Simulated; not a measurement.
**How fast states decay through BaGa2GeSe3S3**

A new crystal, BaGa2GeSe3S3: structure, gap and complex bands. It is built by putting Se for part of the S in the BaGa2GeS6 structure of space group P1, with the volume rescaled by atomic radii. The parent structure comes from the Materials Project.

Program: an electronic-structure code. Level of theory: PBE DFT, plane waves, PAW files, in the first sound run; inputs show where later runs differ. Results are calculated unless marked as measured.

The structure was built from a prototype and need not be the compound's stable phase.

**1. Starting point**

The cell holds 10 atoms: 1 Ba, 2 Ga, 1 Ge, 3 S and 3 Se. Cell: a = 6.434 Å, b = 6.483 Å, c = 6.533 Å, α = 100.5°, β = 101.1°, γ = 99.8°. It derives from BaGa2GeS6. Se for part of the S in the BaGa2GeS6 structure of space group P1.

**2. Cell and atoms at rest**

The substituted atoms don't fit the parent's cell, so cell and atoms relax together. A small smearing keeps the run stable in case the gap closes on the way.

input.yaml reads:

```yaml
crystal:
  lattice:
    - [6.4342803522, 0.0, 0.0]
    - [-1.1047776943, 6.3881568079, 0.0]
    - [-1.2558366906, -1.4197095972, 6.2518643273]
  atoms:
    - { symbol: Ba, position: [0.056727, 0.056865, 0.060529] }
    - { symbol: Ga, position: [0.51582, 0.665107, 0.243983] }
    - { symbol: Ga, position: [0.247504, 0.525247, 0.659409] }
    - { symbol: Ge, position: [0.663255, 0.243827, 0.52012] }
    - { symbol: S, position: [0.926525, 0.471231, 0.791283] }
    - { symbol: S, position: [0.796984, 0.936898, 0.481763] }
    - { symbol: S, position: [0.477284, 0.794768, 0.931554] }
    - { symbol: Se, position: [0.335878, 0.18399, 0.608931] }
    - { symbol: Se, position: [0.61523, 0.328398, 0.191703] }
    - { symbol: Se, position: [0.179632, 0.608509, 0.325565] }
kpoints:
  mp_grid: { grid: [4, 4, 4] }
scf:
  occupations: { method: gaussian, width: 0.03 }
hamiltonian:
  xc: pbe
output:
  forces: true
  stress: true
relax:
  f_tol: 0.02
  max_steps: 60
  cell: {}
```

Started as:

```console
$ dft run input.yaml --threads 2 --pin off --max-ram 4096MiB --backend cpu --events-out ev --progress --plain --runs-dir out
```

Numbers of over 12 decimals in the logs are rounded to 6 here.

The log of the run:

```text
Engine: dft, aarch64-unknown-linux-gnu
Pseudopotentials: kind: paw
Pseudopotential: Ba, paw, valence charge 10, recommended cutoff 420 eV (normal), Ba.paw
Pseudopotential: Ga, paw, valence charge 13, recommended cutoff 420 eV (normal), Ga.paw
Pseudopotential: Ge, paw, valence charge 14, recommended cutoff 420 eV (normal), Ge.paw
Pseudopotential: S, paw, valence charge 6, recommended cutoff 420 eV (normal), S.paw
Pseudopotential: Se, paw, valence charge 16, recommended cutoff 420 eV (normal), Se.paw
Functional definition: PBE
  parameter kappa = 0.804
  parameter beta = 0.066725
  exchange = pbe_x(kappa = kappa, mu = beta*pi^2/3)
  correlation = pbe_c(beta = beta)
Crystal: 10 atoms, lattice volume = 256.972 Å³
Basis set: ecut = 420 eV, 5007 PW (Γ), exchange–correlation on 90×90×90 points (8 copies of the dense FFT grid, shifted against one another)
Bands: 70, of which v1, the nominal top of the filled ones, is band 58 counted from 1 (57 counted from 0)
Symmetry: 1 space group operations
Space group: P1 (ITA 1), of the structure as read, at distance tolerance 6.4e-5 Å
k-points: 36 of 64 (time reversal used)
Non-local potential: Ba, projectors of the file, l = 0: 3, l = 1: 2, l = 2: 2, l = 3: 2
Non-local potential: Ga, projectors of the file, l = 0: 2, l = 1: 2, l = 2: 3, l = 3: 1
Non-local potential: Ge, projectors of the file, l = 0: 2, l = 1: 2, l = 2: 3, l = 3: 1
Non-local potential: S, projectors of the file, l = 0: 2, l = 1: 2, l = 2: 2
Non-local potential: Se, projectors of the file, l = 0: 2, l = 1: 2, l = 2: 3, l = 3: 1
PAW form: soft (Blöchl's): semilocal exchange-correlation on the pseudo side does not see the compensation charge
PAW one-centre angular grid: Ba, 194 points (default); XC on 64 Gauss nodes
PAW one-centre angular grid: Ga, 590 points (default); XC on 64 Gauss nodes
PAW one-centre angular grid: Ge, 590 points (default); XC on 64 Gauss nodes
PAW one-centre angular grid: S, 110 points (default); XC on 64 Gauss nodes
PAW one-centre angular grid: Se, 590 points (default); XC on 64 Gauss nodes
Initial density: superposition of atomic densities (neutral atoms: chi_scale 0, normalization atom), corrected by the library's trained network
Initial wavefunctions: pseudopotential atomic-orbital guess
Functional: x = pbe(κ = 0.804, μ = 0.219515), c = pbe(β = 0.066725)
SCF iter   1: F=—  HF=-36932.458937 eV  |F-HF|=—  |Δ(HF+E_count)|=         —  Δρ=9.64e-4  dr2=3.75e-3  ethr=1.77e-3  ⟨swp⟩=6.8  Hψ=10631  notcnv=0  defer=31
preconditioner: auto → Resta (q_TF=auto, 2.390 Å⁻¹)  ε∞=3.6  [insulator: Δε(μ)=2.191 eV  Ē_g=12.429 eV  σ=0.030 eV  W_gap=1.00  n_scr=60 (ndim 8)  ℏωp=19.9 eV  f_vac=0.035  D(μ)=0.00/eV (n_scr^D=0)  ε∞_Penn≈3.6]
SCF iter   2: F=—  HF=-36932.460491 eV  |F-HF|=—  |Δ(HF+E_count)|=   1.55e-3  Δρ=5.89e-4  dr2=8.52e-4  ethr=3.23e-6  ⟨swp⟩=2.0  Hψ=4704  notcnv=0  defer=206
SCF iter   3: F=—  HF=-36932.460961 eV  |F-HF|=—  |Δ(HF+E_count)|=   4.70e-4  Δρ=3.02e-4  dr2=2.29e-4  ethr=7.35e-7  ⟨swp⟩=2.0  Hψ=4224  notcnv=0  defer=206
SCF iter   4: F=—  HF=-36932.461258 eV  |F-HF|=—  |Δ(HF+E_count)|=   2.97e-4  Δρ=8.24e-5  dr2=1.97e-5  ethr=1.98e-7  ⟨swp⟩=2.0  Hψ=3873  notcnv=0  defer=206
SCF iter   5: F=—  HF=-36932.461237 eV  |F-HF|=—  |Δ(HF+E_count)|=   2.11e-5  Δρ=2.90e-5  dr2=2.79e-6  ethr=1.69e-8  ⟨swp⟩=2.0  Hψ=3874  notcnv=0  defer=206
SCF iter   6: F=—  HF=-36932.461240 eV  |F-HF|=—  |Δ(HF+E_count)|=   2.56e-6  Δρ=1.10e-5  dr2=3.18e-7  ethr=2.40e-9  ⟨swp⟩=2.0  Hψ=3778  notcnv=0  defer=206
SCF iter   7: F=-36932.461240 eV  HF=-36932.461240 eV  |F-HF|=3.71e-8  |Δ(HF+E_count)|=   2.77e-7  Δρ=4.48e-6  dr2=4.84e-8  ethr=8.62e-11  ⟨swp⟩=5.0  Hψ=9470  notcnv=0
SCF 1 converged in 7 iterations: F = -36932.461240 eV  dr2 = 4.84e-8
  greatest PAW one-centre occupation: 1.000 electrons in one spin orbital (limit 2), on the Se atom at site 7 (counted from 0), in its partial waves of l = 2
relax step   1: F+E_penalty+E_count = -36932.46124012 eV  Δ(F+E_penalty+E_count) = +0.000e0 eV  max|allowed force component| = 1.359e0 eV/Å  Δτ_max = 0.0000 Å  P = +1.925 GPa  Ω = 256.972 Å³  (7 SCF iters, dr2 threshold 1.00e-7 eV, accepted)
Crystal: 10 atoms, lattice volume = 258.084 Å³
Basis set: ecut = 420 eV, 5027 PW (Γ), exchange–correlation on 90×90×90 points (8 copies of the dense FFT grid, shifted against one another)
Initial density: handed on by an earlier stage of this run
Initial wavefunctions: those handed on with the density
iter 1 solved again at ethr=5.17e-5 eV; its pass at ethr=3.10e-3 eV (dr2=6.00e-2 eV) is discarded
SCF iter   1: F=—  HF=-36932.743539 eV  |F-HF|=—  |Δ(HF+E_count)|=         —  Δρ=6.11e-3  dr2=6.27e-2  ethr=5.17e-5  ⟨swp⟩=3.1  Hψ=12073  notcnv=0
preconditioner: auto → Resta (q_TF=auto, 2.388 Å⁻¹)  ε∞=3.6  [insulator: Δε(μ)=1.932 eV  Ē_g=12.337 eV  σ=0.030 eV  W_gap=1.00  n_scr=58 (ndim 8)  ℏωp=19.9 eV  f_vac=0.036  D(μ)=0.00/eV (n_scr^D=0)  ε∞_Penn≈3.6]
SCF iter   2: F=—  HF=-36932.726880 eV  |F-HF|=—  |Δ(HF+E_count)|=   1.67e-2  Δρ=2.85e-3  dr2=1.22e-2  ethr=5.17e-5  ⟨swp⟩=3.2  Hψ=4259  notcnv=0
SCF iter   3: F=—  HF=-36932.725358 eV  |F-HF|=—  |Δ(HF+E_count)|=   1.52e-3  Δρ=5.29e-4  dr2=6.38e-4  ethr=1.05e-5  ⟨swp⟩=2.3  Hψ=5050  notcnv=0
SCF iter   4: F=—  HF=-36932.725530 eV  |F-HF|=—  |Δ(HF+E_count)|=   1.73e-4  Δρ=2.20e-4  dr2=1.25e-4  ethr=5.50e-7  ⟨swp⟩=2.0  Hψ=4608  notcnv=0
SCF iter   5: F=—  HF=-36932.725549 eV  |F-HF|=—  |Δ(HF+E_count)|=   1.85e-5  Δρ=7.61e-5  dr2=1.56e-5  ethr=1.08e-7  ⟨swp⟩=2.0  Hψ=4608  notcnv=0
SCF iter   6: F=—  HF=-36932.725554 eV  |F-HF|=—  |Δ(HF+E_count)|=   4.76e-6  Δρ=3.03e-5  dr2=2.94e-6  ethr=1.34e-8  ⟨swp⟩=2.0  Hψ=3852  notcnv=0
SCF iter   7: F=-36932.725555 eV  HF=-36932.725555 eV  |F-HF|=4.00e-7  |Δ(HF+E_count)|=   1.44e-6  Δρ=1.08e-5  dr2=4.33e-7  ethr=8.62e-10  ⟨swp⟩=5.0  Hψ=9899  notcnv=0
SCF 2 converged in 7 iterations: F = -36932.725555 eV  dr2 = 4.33e-7
relax step   2: F+E_penalty+E_count = -36932.72555539 eV  Δ(F+E_penalty+E_count) = -2.643e-1 eV  max|allowed force component| = 3.476e-1 eV/Å  Δτ_max = 0.1026 Å  P = +0.330 GPa  Ω = 258.084 Å³  energy of the carried Pulay correction = -1.286e-4 eV  (7 SCF iters, dr2 threshold 1.00e-6 eV, accepted)
Crystal: 10 atoms, lattice volume = 262.349 Å³
Basis set: ecut = 420 eV, 5083 PW (Γ), exchange–correlation on 90×90×90 points (8 copies of the dense FFT grid, shifted against one another)
iter 1 solved again at ethr=2.51e-5 eV; its pass at ethr=3.10e-3 eV (dr2=2.91e-2 eV) is discarded
SCF iter   1: F=—  HF=-36932.767691 eV  |F-HF|=—  |Δ(HF+E_count)|=         —  Δρ=3.76e-3  dr2=2.84e-2  ethr=2.51e-5  ⟨swp⟩=2.6  Hψ=11190  notcnv=0
preconditioner: auto → Resta (q_TF=auto, 2.381 Å⁻¹)  ε∞=3.6  [insulator: Δε(μ)=1.926 eV  Ē_g=12.295 eV  σ=0.030 eV  W_gap=1.00  n_scr=58 (ndim 8)  ℏωp=19.7 eV  f_vac=0.042  D(μ)=0.00/eV (n_scr^D=0)  ε∞_Penn≈3.6]
SCF iter   2: F=—  HF=-36932.759474 eV  |F-HF|=—  |Δ(HF+E_count)|=   8.22e-3  Δρ=1.75e-3  dr2=5.32e-3  ethr=2.44e-5  ⟨swp⟩=2.2  Hψ=3494  notcnv=0
SCF iter   3: F=—  HF=-36932.758306 eV  |F-HF|=—  |Δ(HF+E_count)|=   1.17e-3  Δρ=3.21e-4  dr2=3.47e-4  ethr=4.58e-6  ⟨swp⟩=2.1  Hψ=5042  notcnv=0
SCF iter   4: F=—  HF=-36932.758381 eV  |F-HF|=—  |Δ(HF+E_count)|=   7.49e-5  Δρ=1.54e-4  dr2=7.23e-5  ethr=2.99e-7  ⟨swp⟩=2.0  Hψ=4608  notcnv=0
SCF iter   5: F=—  HF=-36932.758365 eV  |F-HF|=—  |Δ(HF+E_count)|=   1.59e-5  Δρ=4.56e-5  dr2=7.27e-6  ethr=6.23e-8  ⟨swp⟩=2.0  Hψ=4608  notcnv=0
SCF iter   6: F=—  HF=-36932.758368 eV  |F-HF|=—  |Δ(HF+E_count)|=   2.93e-6  Δρ=2.25e-5  dr2=1.43e-6  ethr=8.62e-10  ⟨swp⟩=5.0  Hψ=11008  notcnv=0
SCF iter   7: F=-36932.758369 eV  HF=-36932.758369 eV  |F-HF|=9.81e-8  |Δ(HF+E_count)|=   4.84e-7  Δρ=7.08e-6  dr2=1.55e-7  ethr=8.62e-10  ⟨swp⟩=5.0  Hψ=9704  notcnv=0
SCF 3 converged in 7 iterations: F = -36932.758369 eV  dr2 = 1.55e-7
relax step   3: F+E_penalty+E_count = -36932.75836869 eV  Δ(F+E_penalty+E_count) = -3.281e-2 eV  max|allowed force component| = 8.858e-2 eV/Å  Δτ_max = 0.0509 Å  P = -0.117 GPa  Ω = 262.349 Å³  energy of the carried Pulay correction = -6.168e-4 eV  (7 SCF iters, dr2 threshold 1.00e-6 eV, accepted)
[...]
relax step   4: F+E_penalty+E_count = -36932.76282994 eV  Δ(F+E_penalty+E_count) = -4.461e-3 eV  max|allowed force component| = 5.386e-2 eV/Å  Δτ_max = 0.0160 Å  P = -0.052 GPa  Ω = 262.066 Å³  energy of the carried Pulay correction = -5.846e-4 eV  (5 SCF iters, dr2 threshold 4.90e-7 eV, accepted)
[...]
relax step   5: F+E_penalty+E_count = -36932.76609536 eV  Δ(F+E_penalty+E_count) = -3.265e-3 eV  max|allowed force component| = 3.223e-2 eV/Å  Δτ_max = 0.0393 Å  P = +0.020 GPa  Ω = 261.797 Å³  energy of the carried Pulay correction = -5.540e-4 eV  (6 SCF iters, dr2 threshold 1.81e-7 eV, accepted)
[...]
relax step   6: F+E_penalty+E_count = -36932.76719308 eV  Δ(F+E_penalty+E_count) = -1.098e-3 eV  max|allowed force component| = 2.107e-2 eV/Å  Δτ_max = 0.0274 Å  P = +0.009 GPa  Ω = 262.110 Å³  energy of the carried Pulay correction = -5.896e-4 eV  (7 SCF iters, dr2 threshold 6.49e-8 eV, accepted)
[...]
relax step   7: F+E_penalty+E_count = -36932.76835634 eV  Δ(F+E_penalty+E_count) = -1.163e-3 eV  max|allowed force component| = 2.057e-2 eV/Å  Δτ_max = 0.0524 Å  P = +0.021 GPa  Ω = 262.382 Å³  energy of the carried Pulay correction = -6.205e-4 eV  (8 SCF iters, dr2 threshold 2.77e-8 eV, accepted)
[...]
relax step   8: F+E_penalty+E_count = -36932.76863320 eV  Δ(F+E_penalty+E_count) = -2.769e-4 eV  max|allowed force component| = 7.931e-3 eV/Å  Δτ_max = 0.0178 Å  P = +0.001 GPa  Ω = 262.619 Å³  energy of the carried Pulay correction = -6.474e-4 eV  (7 SCF iters, dr2 threshold 2.64e-8 eV, accepted)
Initial wavefunctions: pseudopotential atomic-orbital guess (no wavefunctions were taken with the density)
iter 1 solved again at ethr=1.03e-6 eV; its pass at ethr=3.10e-3 eV (dr2=1.19e-3 eV) is discarded
SCF iter   1: F=—  HF=-36932.750198 eV  |F-HF|=—  |Δ(HF+E_count)|=         —  Δρ=5.46e-4  dr2=2.22e-5  ethr=1.03e-6  ⟨swp⟩=3.0  Hψ=15775  notcnv=0
preconditioner: auto → Resta (q_TF=auto, 2.381 Å⁻¹)  ε∞=3.6  [insulator: Δε(μ)=2.010 eV  Ē_g=12.312 eV  σ=0.030 eV  W_gap=1.00  n_scr=58 (ndim 8)  ℏωp=19.7 eV  f_vac=0.045  D(μ)=0.00/eV (n_scr^D=0)  ε∞_Penn≈3.6]
SCF iter   2: F=—  HF=-36932.764534 eV  |F-HF|=—  |Δ(HF+E_count)|=   1.43e-2  Δρ=2.75e-4  dr2=4.71e-6  ethr=1.91e-8  ⟨swp⟩=2.0  Hψ=3585  notcnv=0
SCF iter   3: F=—  HF=-36932.769066 eV  |F-HF|=—  |Δ(HF+E_count)|=   4.53e-3  Δρ=6.30e-5  dr2=4.34e-7  ethr=4.06e-9  ⟨swp⟩=2.0  Hψ=3492  notcnv=0
SCF iter   4: F=—  HF=-36932.769314 eV  |F-HF|=—  |Δ(HF+E_count)|=   2.48e-4  Δρ=5.68e-6  dr2=4.41e-8  ethr=3.74e-10  ⟨swp⟩=2.0  Hψ=4430  notcnv=0
SCF iter   5: F=—  HF=-36932.769315 eV  |F-HF|=—  |Δ(HF+E_count)|=   1.15e-6  Δρ=2.03e-6  dr2=1.32e-8  ethr=3.80e-11  ⟨swp⟩=2.0  Hψ=4608  notcnv=0
SCF iter   6: F=—  HF=-36932.769315 eV  |F-HF|=—  |Δ(HF+E_count)|=   7.62e-8  Δρ=7.58e-7  dr2=3.08e-9  ethr=1.13e-11  ⟨swp⟩=2.0  Hψ=3852  notcnv=0
SCF iter   7: F=—  HF=-36932.769315 eV  |F-HF|=—  |Δ(HF+E_count)|=   4.79e-9  Δρ=2.83e-7  dr2=3.42e-10  ethr=2.65e-12  ⟨swp⟩=2.0  Hψ=3951  notcnv=0
SCF iter   8: F=-36932.769315 eV  HF=-36932.769315 eV  |F-HF|=3.64e-11  |Δ(HF+E_count)|=  4.44e-10  Δρ=9.60e-8  dr2=2.81e-11  ethr=1.00e-12  ⟨swp⟩=5.0  Hψ=9456  notcnv=0
SCF 9 converged in 8 iterations: F = -36932.769315 eV  dr2 = 2.81e-11
relax step   9: F+E_penalty+E_count = -36932.76931538 eV  Δ(F+E_penalty+E_count) = -6.822e-4 eV  max|allowed force component| = 7.915e-3 eV/Å  Δτ_max = 0.0000 Å  P = +0.001 GPa  Ω = 262.619 Å³  stress off target by 2.84e-2 GPa  SCF on the basis re-selected at this cell (its energy is not comparable with the rows above)  (8 SCF iters)
basis re-selected at this cell: Δ(F+E_penalty+E_count) = -6.822e-4 eV, ΔP = +0.000 GPa vs the last step (what re-selecting the basis moved, of the pressure what is left beyond the Pulay correction that the steps carried, after the strain that the cell walked since its last selection, with what the two solves' SCF thresholds leave and, on support functions, any second-order correction that the steps lacked; it is no m [...]
SCF converged after 8 iterations
Free energy (F): -36932.769315 eV
Harris-Foulkes:  -36932.769315 eV  (|F-HF|=3.64e-11)
Internal energy: -36932.769315 eV  (E = F + TS)
E sigma→0 (E₀):  -36932.769315 eV
Fermi energy:    6.961557 eV
--- Per-component energies (eV) ---
  E_band       = -1606.421523
  E_kinetic    = 1182.486726
  E_local      = -17235.893449  (includes V_loc(G=0)·N_el)
  E_nonlocal   = -372.129708
  E_hartree    = 8113.812178
  E_xc         = -983.829779
  E_vxc        = -870.452421  (∫ρ·V_xc dr)
  E_paw        = -18763.370579  (= ΣΔE_a)
  E_vpaw       = -538.055276  (= ΣTr[D̂ρ^β])
  E_aug_tail   = -0.001701  (compensation charges beyond the density's cutoff)
  E_ewald      = -8873.843004
  E_smearing   = -0.000000  (= −TS)
  E_closure    = 0.000000  (closes the sum)
  Σ components = -36932.769315   (vs F -36932.769315, Δ=0.00e0)
--- Forces (eV/Å), atoms counted from 1 ---
  atom   1  Ba    -0.00082669     0.00022238    -0.00226590
  atom   2  Ga     0.00034764    -0.00024475    -0.00142319
  atom   3  Ga     0.00260565    -0.00791527    -0.00223316
  atom   4  Ge     0.00293368    -0.00376071     0.00388455
  atom   5  S      0.00198547     0.00499186     0.00661582
  atom   6  S     -0.00277325     0.00341527    -0.00374523
  atom   7  S      0.00493146     0.00382953     0.00425496
  atom   8  Se    -0.00417141     0.00791072    -0.00239344
  atom   9  Se    -0.00225236    -0.00764417    -0.00332020
  atom  10  Se    -0.00277878    -0.00080455     0.00062548
  max |Σ_I F_I| component: 1.41e-6 eV/Å
--- Stress (GPa, compression-positive) ---
        0.013080      -0.017782      -0.010750
       -0.017782      -0.001965       0.004507
       -0.010750       0.004507      -0.008820
  P = ⅓ Tr σ = 0.0008 GPa (0.008 kbar)
--- Relaxed structure (8 steps of the walk, 8 accepted, 1 SCFs on fresh bases) ---
  F+E_penalty+E_count = -36932.76931538 eV   max|allowed force component| = 7.915e-3 eV/Å   (the final SCF, on the basis selected at the relaxed cell)
  cell:  # Å, volume = 262.6194 Å³
    - [6.472166, 0.000432839, -0.156431]
    - [-1.110853, 6.434166, 0.039359]
    - [-1.415322, -1.417803, 6.337827]
  atoms:
    - { symbol: Ba, position: [0.041348, 0.059424, 0.076265] }
    - { symbol: Ga, position: [0.515097, 0.675102, 0.243991] }
    - { symbol: Ga, position: [0.254631, 0.530742, 0.666740] }
    - { symbol: Ge, position: [0.675539, 0.240168, 0.517271] }
    - { symbol: S, position: [0.941513, 0.458848, 0.785832] }
    - { symbol: S, position: [0.799655, 0.935702, 0.481621] }
    - { symbol: S, position: [0.473569, 0.799440, 0.937245] }
    - { symbol: Se, position: [0.341593, 0.178951, 0.611208] }
    - { symbol: Se, position: [0.605254, 0.324143, 0.175965] }
    - { symbol: Se, position: [0.166641, 0.612320, 0.318702] }
```

Elapsed: 5 min, on 2 threads of Arm Neoverse V1, shared host; peak memory 0.86 GiB; 9.9 min of CPU time.

The steps of the relaxation:

```csv
step,energy less that of the first step (eV),largest force component (eV/Å),pressure (GPa),volume (Å³)
1,0.0000,1.3587,1.93,256.97
2,-0.2643,0.3476,0.33,258.08
3,-0.2971,0.0886,-0.12,262.35
4,-0.3016,0.0539,-0.05,262.07
5,-0.3049,0.0322,0.02,261.80
6,-0.3060,0.0211,0.01,262.11
7,-0.3071,0.0206,0.02,262.38
8,-0.3074,0.0079,0.00,262.62
9*,-0.3081,0.0079,0.00,262.62
```

Relaxation steps marked * repeat the geometry before them on a plane-wave basis chosen anew for their cell, so energy and pressure can jump there.

```csv
cell as run,before,after,change
a (Å),6.434,6.474,+0.6 %
b (Å),6.483,6.529,+0.7 %
c (Å),6.533,6.647,+1.7 %
α (°),100.45,99.68,-0.8 %
β (°),101.08,103.65,+2.5 %
γ (°),99.81,99.80,-0.0 %
volume (Å³/atom),25.70,26.26,+2.2 %
```

The atoms that moved most (Å, as changes of fractional coordinates times the final cell):

```csv
atom,dx,dy,dz,length
Ba1,-0.125,-0.006,0.102,0.161
S5,0.118,-0.072,-0.037,0.144
Se9,-0.038,-0.005,-0.098,0.105
Se10,-0.079,0.034,-0.041,0.095
Ge4,0.088,-0.019,-0.020,0.092
Ga2,-0.016,0.064,0.001,0.066
Ga3,0.030,0.025,0.046,0.060
S7,-0.037,0.022,0.037,0.057
```

Numbers from this step:

```yaml
free_energy: -36932.7693 eV
fermi_energy: 6.962 eV
pressure: 7.65e-4 GPa
```

The largest force component on a free atom ends at 0.0079 eV/Å.

(Continued in part 2 of 2.)

[Logs are printed without paths, hosts, clocks, repeated set-up lines and the standing remarks that a program may print on its own settings, such as how far it seeks lower states.]

[Hosts, paths, dates, database ids (printed as entryN), source tags and the programs' standing remarks are cut or masked in the printed files.]

[New means built here by substitution; the compound itself may be known and measured.]
